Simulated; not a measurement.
## The stack of 2H-MoSSe under 1T-SnO2, shifted by a third of the diagonal between two gates

How do the bands of the stack of 2H-MoSSe under 1T-SnO2, shifted by a third of the diagonal follow a displacement field between two gates?

Calculated with an electronic-structure code; plane-wave DFT, PBE-D3(BJ), built-in PAW.

### Step 1. Set-up

The cell holds 6 atoms: 1 Se, 1 Mo, 1 S, 2 O and 1 Sn. Cell: a = 3.235 Å, b = 3.235 Å, c = 26.132 Å, α = 90.0°, β = 90.0°, γ = 120.0°. Regions: layer 1: 2H-MoSSe, 3 atoms (1 Se, 1 Mo and 1 S); layer 2: 1T-SnO2, 3 atoms (2 O and 1 Sn). Vacuum lies along c.

### Step 2. Relaxation

The starting cell is a guess, so the in-plane lattice and the atoms are relaxed first, with the slab cut off from its images along the normal. The program lengthens the vector along the normal by itself, so c and the volume that it reports differ from the typed ones.

File input.yaml:

```yaml
crystal:
  lattice:
    - [3.235, 0.0, 0.0]
    - [-1.6175, 2.8015921812, 0.0]
    - [0.0, 0.0, 26.1319257602]
  atoms:
    - { symbol: Se, position: [0.3333333333, 0.6666666667, 0.3444063052] }
    - { symbol: Mo, position: [0.0, 0.0, 0.4136099867] }
    - { symbol: S, position: [0.3333333333, 0.6666666667, 0.4742502138] }
    - { symbol: O, position: [0.0, 0.0, 0.5871389472] }
    - { symbol: Sn, position: [0.3333333333, 0.6666666667, 0.621366321] }
    - { symbol: O, position: [0.6666666667, 0.3333333333, 0.6555936948] }
  periodic: [true, true, false]
kpoints:
  mp_grid: { grid: [12, 12, 1] }
hamiltonian:
  xc: pbe
  dispersion: d3bj
scf:
  occupations: { method: fermi_dirac, width: 0.05 }
  convergence: { dr2_threshold: 1.0e-09 }
relax:
  f_tol: 0.004
  max_steps: 90
  cell: {}
output:
  write_potential: true
  write_density: true
  volumetric_format: npy
```

Launch:

```bash
dft run input.yaml --threads 4 --pin off --max-ram 6144MiB --backend cpu --events-out ev --progress --plain --runs-dir out
```

Numbers of over 12 decimals in the logs are rounded to 6 here.

What it wrote:

```text
Warning: crystal.periodic: the lattice vector that does not repeat stood 0.000° off the slab's normal, 26.132 Å along it as the deck builds it. The run solves the slab on a vector along the normal, 40.064 Å long, with every atom where it was (on the deck's vector they left 18.00 Å outside them, and the widest stretch free of ions among them is 2.95 Å). A fractional position that the run reports is one of the run's ce [...]
Warning: relax.cell: scf.convergence.dr2_threshold = 1e-9 eV is looser than the 1.82500217285e-10 eV advised for a relaxation that steers and ends on the stress (1e-10 eV for each atom of the cell: 6, times the square of relax.cell.stress_2d_tol = 0.05 N/m over 18.1 Å (the atoms' height at the walk's start and 5 Å past either face), 2.758e-2 GPa, over a crystal's default 0.05). What an SCF threshold leaves in a stress goes as its square root, and in the free energy as the threshold itself, and one threshold admits the most on a small cell: [figures from the program's tests cut] Set scf.convergence.dr2_threshold to 1.82500217285e-10 eV or tighter. [rest of the remark cut]
crystal.periodic: the lattice vector that does not repeat stood 0.000° off the slab's normal, 26.132 Å along it as the deck builds it. The run solves the slab on a vector along the normal, 40.064 Å long, with every atom where it was (on the deck's vector they left 18.00 Å outside them, and the widest stretch free of ions among them is 2.95 Å). A fractional position that the run reports is one of the run's cell, which [...]
Engine: dft, x86_64-unknown-linux-gnu
Pseudopotentials: kind: paw
Pseudopotential: Se, paw, valence charge 16, recommended cutoff 420 eV (normal), Se.paw
Pseudopotential: Mo, paw, valence charge 14, recommended cutoff 420 eV (normal), Mo.paw
Pseudopotential: S, paw, valence charge 6, recommended cutoff 420 eV (normal), S.paw
Pseudopotential: O, paw, valence charge 6, recommended cutoff 420 eV (normal), O.paw
Pseudopotential: Sn, paw, valence charge 14, recommended cutoff 420 eV (normal), Sn.paw
Functional definition: PBE
  parameter kappa = 0.804
  parameter beta = 0.066725
  exchange = pbe_x(kappa = kappa, mu = beta*pi^2/3)
  correlation = pbe_c(beta = beta)
Crystal: 6 atoms, lattice volume = 363.105 Å³
Basis set: ecut = 420 eV, 7237 PW (Γ), exchange–correlation on 48×48×540 points (8 copies of the dense FFT grid, shifted against one another)
Bands: 38, of which v1, the nominal top of the filled ones, is band 31 counted from 1 (30 counted from 0)
Symmetry: 6 space group operations
Space group: P3m1 (ITA 156), of the structure as read, at distance tolerance 7.1e-5 Å
k-points: 19 of 144 (time reversal used)
Non-local potential: Se, projectors of the file, l = 0: 2, l = 1: 2, l = 2: 3, l = 3: 1
Non-local potential: Mo, projectors of the file, l = 0: 3, l = 1: 2, l = 2: 2, l = 3: 1
Non-local potential: S, projectors of the file, l = 0: 2, l = 1: 2, l = 2: 2
Non-local potential: O, projectors of the file, l = 0: 2, l = 1: 2, l = 2: 1
Non-local potential: Sn, projectors of the file, l = 0: 2, l = 1: 2, l = 2: 2, l = 3: 2
PAW form: soft (Blöchl's): semilocal exchange-correlation on the pseudo side does not see the compensation charge
PAW one-centre angular grid: Se, 590 points (default); XC on 64 Gauss nodes
PAW one-centre angular grid: Mo, 590 points (default); XC on 64 Gauss nodes
PAW one-centre angular grid: S, 110 points (default); XC on 64 Gauss nodes
PAW one-centre angular grid: O, 110 points (default); XC on 64 Gauss nodes
PAW one-centre angular grid: Sn, 590 points (default); XC on 64 Gauss nodes
Initial density: superposition of atomic densities (neutral atoms: chi_scale 0, normalization atom), corrected by the library's trained network
Initial wavefunctions: pseudopotential atomic-orbital guess
Functional: x = pbe(κ = 0.804, μ = 0.219515), c = pbe(β = 0.066725)
SCF iter   1: F=—  HF=-18489.318682 eV  |F-HF|=—  |Δ(HF+E_count)|=         —  Δρ=3.54e-3  dr2=5.07e-1  ethr=1.77e-3  ⟨swp⟩=16.0  Hψ=5359  notcnv=0
preconditioner: auto → Resta (q_TF=auto, 2.032 Å⁻¹)  ε∞=2.0  [insulator: Δε(μ)=1.405 eV  Ē_g=13.177 eV  σ=0.050 eV  W_gap=1.00  n_scr=24 (ndim 8)  ℏωp=12.9 eV  f_vac=0.715  D(μ)=0.00/eV (n_scr^D=0)  ε∞_Penn≈2.0  vacuum switching on, ρ_ref=1.3e-2 e/Å³]
SCF iter   2: F=—  HF=-18489.525021 eV  |F-HF|=—  |Δ(HF+E_count)|=   2.06e-1  Δρ=8.44e-3  dr2=3.25e0  ethr=8.18e-4  ⟨swp⟩=4.0  Hψ=1316  notcnv=0  defer=27  recentre
SCF iter   3: F=—  HF=-18489.284245 eV  |F-HF|=—  |Δ(HF+E_count)|=   2.41e-1  Δρ=1.52e-3  dr2=1.31e-2  ethr=8.18e-4  ⟨swp⟩=3.9  Hψ=1261  notcnv=0  defer=26
SCF iter   4: F=—  HF=-18489.287165 eV  |F-HF|=—  |Δ(HF+E_count)|=   2.92e-3  Δρ=1.14e-3  dr2=1.24e-2  ethr=2.12e-5  ⟨swp⟩=3.1  Hψ=1476  notcnv=0  defer=37
SCF iter   5: F=—  HF=-18489.286276 eV  |F-HF|=—  |Δ(HF+E_count)|=   8.89e-4  Δρ=3.05e-4  dr2=4.10e-4  ethr=1.99e-5  ⟨swp⟩=2.3  Hψ=806  notcnv=0  defer=37
SCF iter   6: F=—  HF=-18489.286292 eV  |F-HF|=—  |Δ(HF+E_count)|=   1.61e-5  Δρ=1.97e-4  dr2=7.17e-5  ethr=6.61e-7  ⟨swp⟩=3.0  Hψ=1436  notcnv=0  defer=37
SCF iter   7: F=—  HF=-18489.286378 eV  |F-HF|=—  |Δ(HF+E_count)|=   8.56e-5  Δρ=7.91e-5  dr2=3.08e-5  ethr=1.16e-7  ⟨swp⟩=3.0  Hψ=1550  notcnv=0  defer=37
SCF iter   8: F=—  HF=-18489.286375 eV  |F-HF|=—  |Δ(HF+E_count)|=   2.35e-6  Δρ=2.55e-5  dr2=3.03e-6  ethr=4.97e-8  ⟨swp⟩=3.6  Hψ=1534  notcnv=0  defer=37
SCF iter   9: F=—  HF=-18489.286270 eV  |F-HF|=—  |Δ(HF+E_count)|=   1.06e-4  Δρ=1.20e-5  dr2=4.94e-7  ethr=4.89e-9  ⟨swp⟩=3.0  Hψ=1390  notcnv=0  defer=37
SCF iter  10: F=—  HF=-18489.286270 eV  |F-HF|=—  |Δ(HF+E_count)|=   2.21e-7  Δρ=3.05e-6  dr2=2.73e-8  ethr=7.96e-10  ⟨swp⟩=3.7  Hψ=1568  notcnv=0  defer=37
SCF iter  11: F=—  HF=-18489.286270 eV  |F-HF|=—  |Δ(HF+E_count)|=   9.73e-8  Δρ=1.18e-6  dr2=7.25e-9  ethr=4.41e-11  ⟨swp⟩=2.9  Hψ=1507  notcnv=0  defer=37
SCF iter  12: F=-18489.286270 eV  HF=-18489.286270 eV  |F-HF|=1.91e-9  |Δ(HF+E_count)|=   1.58e-8  Δρ=4.62e-7  dr2=4.83e-10  ethr=1.61e-12  ⟨swp⟩=11.6  Hψ=6507  notcnv=0
SCF 1 converged in 12 iterations: F = -18489.286270 eV  dr2 = 4.83e-10
  greatest PAW one-centre occupation: 1.000 electrons in one spin orbital (limit 2), on the Se atom at site 0 (counted from 0), in its partial waves of l = 2
relax step   1: F+E_penalty+E_count = -18489.28626992 eV  Δ(F+E_penalty+E_count) = +0.000e0 eV  max|allowed force component| = 1.568e0 eV/Å  Δτ_max = 0.0000 Å  P = +0.362 N/m  Ω = 363.105 Å³  fix = [c, alpha, beta]  reactions: c +0.000 N/m  (12 SCF iters, accepted)
Crystal: 6 atoms, lattice volume = 358.055 Å³
[...]
SCF iter  14: F=—  HF=-18489.564175 eV  |F-HF|=—  |Δ(HF+E_count)|=  6.18e-11  Δρ=2.00e-7  dr2=1.61e-9  ethr=2.04e-12  ⟨swp⟩=2.0  Hψ=843  notcnv=0  defer=36
SCF iter  15: F=-18489.564175 eV  HF=-18489.564175 eV  |F-HF|=1.46e-10  |Δ(HF+E_count)|=  1.56e-10  Δρ=1.05e-7  dr2=2.65e-10  ethr=1.61e-12  ⟨swp⟩=10.3  Hψ=4969  notcnv=0
SCF 3 converged in 15 iterations: F = -18489.564175 eV  dr2 = 2.65e-10
relax step   3: F+E_penalty+E_count = -18489.56417521 eV  Δ(F+E_penalty+E_count) = -1.071e-1 eV  max|allowed force component| = 3.902e-1 eV/Å  Δτ_max = 0.1901 Å  P = +1.283 N/m  Ω = 355.652 Å³  energy of the carried Pulay correction = +4.217e-3 eV  fix = [c, alpha, beta]  reactions: c +0.000 N/m  (15 SCF iters, accepted)
[...]
relax step   4: F+E_penalty+E_count = -18489.57715221 eV  Δ(F+E_penalty+E_count) = -1.298e-2 eV  max|allowed force component| = 1.494e-1 eV/Å  Δτ_max = 0.1471 Å  P = -0.602 N/m  Ω = 360.852 Å³  energy of the carried Pulay correction = +1.266e-3 eV  fix = [c, alpha, beta]  reactions: c -0.000 N/m  (15 SCF iters, accepted)
[...]
relax step   5: F+E_penalty+E_count = -18489.58250593 eV  Δ(F+E_penalty+E_count) = -5.354e-3 eV  max|allowed force component| = 3.215e-2 eV/Å  Δτ_max = 0.0541 Å  P = -0.063 N/m  Ω = 359.958 Å³  energy of the carried Pulay correction = +1.770e-3 eV  fix = [c, alpha, beta]  reactions: c -0.000 N/m  (13 SCF iters, accepted)
[...]
relax step   6: F+E_penalty+E_count = -18489.58300177 eV  Δ(F+E_penalty+E_count) = -4.958e-4 eV  max|allowed force component| = 7.166e-3 eV/Å  Δτ_max = 0.0134 Å  P = +0.051 N/m  Ω = 359.518 Å³  energy of the carried Pulay correction = +2.019e-3 eV  fix = [c, alpha, beta]  reactions: c +0.000 N/m  (10 SCF iters, accepted)
[...]
relax step   7: F+E_penalty+E_count = -18489.58293629 eV  Δ(F+E_penalty+E_count) = +6.548e-5 eV  max|allowed force component| = 1.287e-3 eV/Å  Δτ_max = 0.0011 Å  P = -0.010 N/m  Ω = 359.646 Å³  energy of the carried Pulay correction = +1.946e-3 eV  fix = [c, alpha, beta]  reactions: c -0.000 N/m  (8 SCF iters, accepted)
Initial wavefunctions: pseudopotential atomic-orbital guess (no wavefunctions were taken with the density)
iter 1 solved again at ethr=3.05e-7 eV; its pass at ethr=3.10e-3 eV (dr2=1.89e-4 eV) is discarded
SCF iter   1: F=—  HF=-18489.581210 eV  |F-HF|=—  |Δ(HF+E_count)|=         —  Δρ=2.85e-5  dr2=4.35e-7  ethr=3.05e-7  ⟨swp⟩=6.4  Hψ=8539  notcnv=0
preconditioner: auto → Resta (q_TF=auto, 2.035 Å⁻¹)  ε∞=1.9  [insulator: Δε(μ)=1.041 eV  Ē_g=13.635 eV  σ=0.050 eV  W_gap=1.00  n_scr=24 (ndim 8)  ℏωp=13.0 eV  f_vac=0.719  D(μ)=0.00/eV (n_scr^D=0)  ε∞_Penn≈1.9  vacuum switching on, ρ_ref=1.3e-2 e/Å³]
SCF iter   2: F=—  HF=-18489.581083 eV  |F-HF|=—  |Δ(HF+E_count)|=   1.27e-4  Δρ=1.39e-5  dr2=1.75e-7  ethr=7.02e-10  ⟨swp⟩=5.0  Hψ=2289  notcnv=0
SCF iter   3: F=—  HF=-18489.581083 eV  |F-HF|=—  |Δ(HF+E_count)|=   1.45e-7  Δρ=6.67e-6  dr2=2.54e-8  ethr=2.82e-10  ⟨swp⟩=3.0  Hψ=1145  notcnv=0
SCF iter   4: F=—  HF=-18489.581083 eV  |F-HF|=—  |Δ(HF+E_count)|=   4.85e-8  Δρ=1.48e-6  dr2=1.61e-8  ethr=4.10e-11  ⟨swp⟩=3.0  Hψ=1440  notcnv=0
SCF iter   5: F=—  HF=-18489.581083 eV  |F-HF|=—  |Δ(HF+E_count)|=   2.14e-9  Δρ=4.61e-7  dr2=1.55e-9  ethr=2.59e-11  ⟨swp⟩=2.3  Hψ=894  notcnv=0
SCF iter   6: F=—  HF=-18489.581083 eV  |F-HF|=—  |Δ(HF+E_count)|=  1.93e-10  Δρ=3.89e-7  dr2=1.29e-9  ethr=1.61e-12  ⟨swp⟩=19.7  Hψ=6569  notcnv=0
SCF iter   7: F=-18489.581083 eV  HF=-18489.581083 eV  |F-HF|=2.47e-10  |Δ(HF+E_count)|=  6.55e-11  Δρ=1.76e-7  dr2=5.54e-11  ethr=1.61e-12  ⟨swp⟩=10.1  Hψ=5064  notcnv=0
SCF 8 converged in 7 iterations: F = -18489.581083 eV  dr2 = 5.54e-11
relax step   8: F+E_penalty+E_count = -18489.58108270 eV  Δ(F+E_penalty+E_count) = +1.854e-3 eV  max|allowed force component| = 1.233e-3 eV/Å  Δτ_max = 0.0000 Å  P = -0.042 N/m  Ω = 359.646 Å³  fix = [c, alpha, beta]  reactions: c -0.000 N/m  stress off target by 4.25e-2 N/m on what of the cell is left free  SCF on the basis re-selected at this cell (its energy is not comparable with the rows above)  (7 SCF iters)
basis re-selected at this cell: Δ(F+E_penalty+E_count) = +1.854e-3 eV, ΔP = -0.033 N/m vs the last step (what re-selecting the basis moved, of the pressure what is left beyond the Pulay correction that the steps carried, after the strain that the cell walked since its last selection, with what the two solves' SCF thresholds leave and, on support functions, any second-order correction that the steps lacked; it is no m [...]
WARN: The output density's exchange-correlation potential varies sharply where the density is thin. Do not read a vacuum level from v_tot or v_xc, or from such a field of the output density. On a cell that repeats whose density bears no net charge and no dipole along the vacuum's axis use v_es (v_loc + v_h of the components); under efield.dipole_correction with no amplitude use v_es + v_field, which holds any externa [...]
SCF converged after 7 iterations
Free energy (F): -18489.581083 eV
Harris-Foulkes:  -18489.581083 eV  (|F-HF|=2.47e-10)
Internal energy: -18489.581082 eV  (E = F + TS)
E sigma→0 (E₀):  -18489.581082 eV
Entropy (-TS):   -0.000001 eV (-0.000 meV/atom)
Fermi energy:    -5.259399 eV
--- Per-component energies (eV) ---
  E_band       = -1594.072758
  E_kinetic    = 1206.430202
  E_local      = -257499.067239  (includes V_loc(G=0)·N_el)
  E_nonlocal   = -358.050372
  E_hartree    = 128063.030121
  E_xc         = -913.070327
  E_vxc        = -697.509365  (∫ρ·V_xc dr)
  E_paw        = -10175.169382  (= ΣΔE_a)
  E_vpaw       = -371.940163  (= ΣTr[D̂ρ^β])
  E_aug_tail   = 0.004248  (compensation charges beyond the density's cutoff)
  E_ewald      = 121187.918697
  E_disp       = -1.607029  (pairwise vdW)
  E_smearing   = -0.000001  (= −TS)
  E_closure    = -0.000000  (closes the sum)
  Σ components = -18489.581083   (vs F -18489.581083, Δ=0.00e0)
--- Forces (eV/Å), atoms counted from 1 ---
  atom   1  Se     0.00000000     0.00000000     0.00034320
  atom   2  Mo     0.00000000     0.00000000    -0.00073885
  atom   3  S      0.00000000     0.00000000     0.00007107
  atom   4  O      0.00000000     0.00000000     0.00123237
  atom   5  Sn    -0.00000000     0.00000000    -0.00032252
  atom   6  O     -0.00000000     0.00000000    -0.00058640
  max |Σ_I F_I| component: 1.14e-6 eV/Å
--- 2D stress c σ (N/m, compression-positive) ---
       -0.042495      -0.000000       0.000000
       -0.000000      -0.042495       0.000000
        0.000000       0.000000      -0.000000
  P = ½ c Tr σ = -0.0425 N/m
--- Band table (eV; the first three rows and the last of 19) ---
  k-point 0: bands = [... 27 lower, -7.6222, -6.9583, -6.9583, -5.9623, -4.7705, -2.9199, -2.9199, -2.5890, ... 3 higher]
  k-point 1: bands = [... 27 lower, -7.7702, -7.0943, -6.8878, -5.9065, -4.5698, -3.1021, -2.9395, -2.8317, ... 3 higher]
  k-point 2: bands = [... 27 lower, -7.9567, -7.3213, -6.9367, -6.0447, -4.0212, -3.6040, -3.0883, -3.0380, ... 3 higher]
  k-point 18: bands = [... 27 lower, -7.9531, -7.9493, -7.9267, -5.8112, -4.1538, -2.9805, -2.4322, -1.5078, ... 3 higher]
  the weakly bound empty levels are not read free of the cell's end (no_gap_told)
--- Relaxed structure (7 steps of the walk, 7 accepted, 1 SCFs on fresh bases) ---
  F+E_penalty+E_count = -18489.58108270 eV   max|allowed force component| = 1.233e-3 eV/Å   (the final SCF, on the basis selected at the relaxed cell)
  cell:  # Å, volume = 359.6465 Å³
    - [3.219558, -1.1429399603556182e-18, 0]
    - [-1.609779, 2.788219, 0]
    - [0, 0, 40.063852]
  atoms:
    - { symbol: Se, position: [0.333333, 0.666667, 0.228665] }
    - { symbol: Mo, position: [-2.2998036086134328e-17, -3.083952846216894e-17, 0.271319] }
    - { symbol: S, position: [0.333333, 0.666667, 0.309402] }
    - { symbol: O, position: [-1.7171605877441426e-17, -3.083952846216891e-17, 0.378148] }
    - { symbol: Sn, position: [0.333333, 0.666667, 0.403430] }
    - { symbol: O, position: [0.666667, 0.333333, 0.428662] }
```

Run time: 51 s. Hardware: 4 threads of Intel Xeon Platinum 8488C (Sapphire Rapids), shared host; peak memory 0.92 GiB; 3.2 min of CPU time.

Relaxation path:

```csv
step,energy less that of the first step (eV),largest force component (eV/Å),volume (Å³)
1,0.0000,1.5682,363.10
2,-0.1708,2.0848,358.05
3,-0.2779,0.3902,355.65
4,-0.2909,0.1494,360.85
5,-0.2962,0.0321,359.96
6,-0.2967,0.0072,359.52
7,-0.2967,0.0013,359.65
8*,-0.2948,0.0012,359.65
```

Relaxation steps marked * repeat the geometry before them on a plane-wave basis chosen anew for their cell, so energy and pressure can jump there.

Forces are held to the 6 operations that the run works with; a distortion that breaks them can't arise in this run.

```csv
cell as run,before,after,change
a (Å),3.235,3.220,-0.5 %
b (Å),3.235,3.220,-0.5 %
```

The atoms that moved most (Å, along periodic axes as changes of fractional coordinates times the final cell, across vacuum about the mean position):

```csv
atom,dx,dy,dz,length
O4,0.000,0.000,-0.193,0.193
Se1,0.000,0.000,0.161,0.161
Sn5,0.000,0.000,-0.075,0.075
Mo2,0.000,0.000,0.062,0.062
O6,0.000,0.000,0.042,0.042
```

The relaxed structure:

```xyz
6
Lattice="3.2196 0.0000 0.0000 -1.6098 2.7882 0.0000 0.0000 0.0000 40.0639" Properties=species:S:1:pos:R:3
Se    0.0000    1.8588    9.1612
Mo    0.0000    0.0000   10.8701
S     0.0000    1.8588   12.3958
O     0.0000    0.0000   15.1501
Sn    0.0000    1.8588   16.1630
O     1.6098    0.9294   17.1739
```

The lattice constant a goes from 3.235 to 3.220 Å.

(Part 1 of 3 ends here.)

[Logs are printed without paths, hosts, clocks, repeated set-up lines and the standing remarks that a program may print on its own settings, such as how far it seeks lower states.]

[Hosts, paths, dates, database ids (printed as entryN), source tags and the programs' standing remarks are cut or masked in the printed files.]

[Maps of the electrostatic potential energy from the program leave out the sawtooth potential of an applied field or a dipole correction, so their vacuum need not be flat; planar profiles and work functions include it.]
